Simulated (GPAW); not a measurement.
# W2NCl2 MXene monolayer: dipole along the normal against field, fitted and tested on a withheld row

System: W2NCl2 MXene monolayer, 2 Cl, 2 W and 1 N in the cell. Cell as run: a = 2.930, b = 2.930, c = 22.630 Å, angles 90.0, 90.0, 120.0°, 5 atoms. From the study “Screening of a field by W2NCl2 MXene monolayer”.

Method: GPAW, PAW setups; layer in a repeated cell with vacuum, relaxation of atoms and in-plane cell; induced dipole against applied field (GPAW 26.7.0). Settings shared by all rows: cutoff 500 eV. The cell holds an odd number of electrons, so without spin polarisation it must come out metallic and without a moment, whatever its true state. The layer's cell and atoms come from the relaxation; spin-orbit coupling and temperature are left out.

Results; the value marked ? is withheld:

| field (V/Å) | dipole along the normal (e·Å) |
| --- | --- |
| -0.2 | -0.0702 |
| -0.1 | -0.0351 |
| -0.05 | -0.0176 |
| 0 | ? |
| 0.05 | 0.0176 |
| 0.1 | 0.0351 |
| 0.2 | 0.0702 |
| 0.3 | 0.1053 |

Fit the rows given and predict the dipole along the normal at field = 0 V/Å.

**Law.** In a weak field the induced dipole is proportional to the field, so the points should lie on a straight line whose intercept is the permanent dipole. In symbols, p = c0 + c1 F, with dipole along the normal in e·Å.

**Fit.** Least squares on 7 rows: the means are 0.0428571 for F and 0.0150429 for the value; the sums about the means are Sxx = 0.182143 and Sxy = 0.0639371. So c1 = Sxy/Sxx = 0.351027 and c0 = 0.0150429 − c1 × 0.0428571 = -1.1765e-6.

| field (V/Å) | computed | fit | computed − fit |
| --- | --- | --- | --- |
| -0.2 | -0.0702 | -0.07021 | 0.00001 |
| -0.1 | -0.0351 | -0.03510 | 0.00000 |
| -0.05 | -0.0176 | -0.01755 | -0.00005 |
| 0.05 | 0.0176 | 0.01755 | 0.00005 |
| 0.1 | 0.0351 | 0.03510 | 0.00000 |
| 0.2 | 0.0702 | 0.07020 | 0.00000 |
| 0.3 | 0.1053 | 0.10531 | -0.00001 |

The slope, 0.351 e Å²/V, is the response of the cell; times 14.40 eV Å it is a polarisability volume α of 5.05 Å³. Over the cell's area of 7.435 Å², 4πα/A = 8.54 Å, which in a slab model is d (1 − 1/ε).

**Prediction.** At field = 0 V/Å the law predicts 0.00000 e·Å. The computed value is -0.0006 e·Å, 0.00060 below the prediction. The row lies between fitted rows, so this is an interpolation. The miss is 23 times the rms residual of the fit, 0.00003.

Wall times in the study that this comes from, which may hold more runs than are used here (GPAW, whole script, PBE, W2NCl2, 5 atoms, k-mesh 12×12, cutoff 500 eV): 8 runs, 44 s to 2.6 min each, on 1 thread of Intel Xeon Platinum 8581C at 2.10GHz (Emerald Rapids), shared host.

[Hosts, paths, dates, database ids (printed as entryN), source tags and the programs' standing remarks are cut or masked in the printed files.]
